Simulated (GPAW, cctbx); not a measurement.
## What do these deviations say about the bonding?

WBr3, P6_3/mcm (no. 193), a = 7.9212 Å, b = 7.9212 Å, c = 5.2394 Å, α = 90.00°, β = 90.00°, γ = 120.00°.

```
atom  mult.       x  y    z
  W1      2       0  0  1/2
 Br1      6  0.2873  0  3/4
```

The cell comes from substitution in a known structure type and wasn't matched to any measured phase.

Absolute values of the static structure factors of the conventional cell from DFT (PBE, GPAW) against free spherical atoms, in electrons:

```csv
hkl,d (Å),free atoms,crystal
100,6.860,179.08,179.22
110,3.961,51.02,51.09
200,3.430,85.30,85.02
111,3.159,142.40,142.61
002,2.620,42.88,43.68
210,2.593,99.02,99.20
102,2.447,94.66,94.17
211,2.324,69.62,69.78
300,2.287,245.68,245.62
112,2.185,192.64,192.25
```

**Question.** Which way does charge move, and which reflections show it best?

Project each element's phase sum on the total phase. At low angle |F| should rise if density moves to atoms that scatter in phase and fall if it moves to atoms that scatter against it.

| hkl | W in phase | Br in phase | change (e) | (%) |
| --- | --- | --- | --- | --- |
| 100 | +2.0 | +1.1 | +0.14 | +0.1 |
| 110 | +2.0 | -2.7 | +0.07 | +0.1 |
| 200 | +2.0 | -1.6 | -0.28 | -0.3 |
| 111 | 0.0 | +4.8 | +0.20 | +0.1 |
| 002 | -2.0 | +6.0 | +0.80 | +1.9 |
| 210 | +2.0 | -1.0 | +0.18 | +0.2 |
| 102 | +2.0 | -1.1 | -0.50 | -0.5 |
| 211 | 0.0 | +2.6 | +0.15 | +0.2 |

Low-angle reflections that set elements apart and change by more than 0.05 e: 100, 110, 200, 111, 002, 210, 102 and 211. The real-space density gives Voronoi charges W +0.13, Br -0.04 e. The signs that these charges predict hold for 200, 111, 002, 102 and 211 and fail for 100, 110 and 210, so the simple rule can't give the direction here. The reflections see the density near the nuclei and the atoms' change of size and shape; Voronoi cells count what crosses the midplanes.

What the underlying runs cost (WBr3), on shared hosts:

| program | run | level | atoms | k-mesh | cutoff | hardware | wall time |
| --- | --- | --- | --- | --- | --- | --- | --- |
| GPAW | relaxation | PBE | 8 | 3×3×3 | 570 eV | 4 MPI ranks of AMD EPYC 9B14 (Zen 4) | 4.2 min |
| GPAW | SCF and density | PBE | 8 | 4×3×3 | 450 eV | 4 MPI ranks of AMD EPYC 9B14 (Zen 4) | 18 s |
| cctbx | structure factors | – | – | – | – | 1 thread of AMD EPYC 9B14 (Zen 4) | 0.27 s |

Each time is that of one step. Some steps read the files of earlier runs, which need not all be listed here.

[Outputs are excerpts: Python notices, other lines and further rows are left out; steps that failed or that the build refused (PBEsol, TPSS) are not shown.]

[Logs are printed without paths, hosts, clocks, repeated set-up lines and the standing remarks that a program may print on its own settings, such as how far it seeks lower states.]
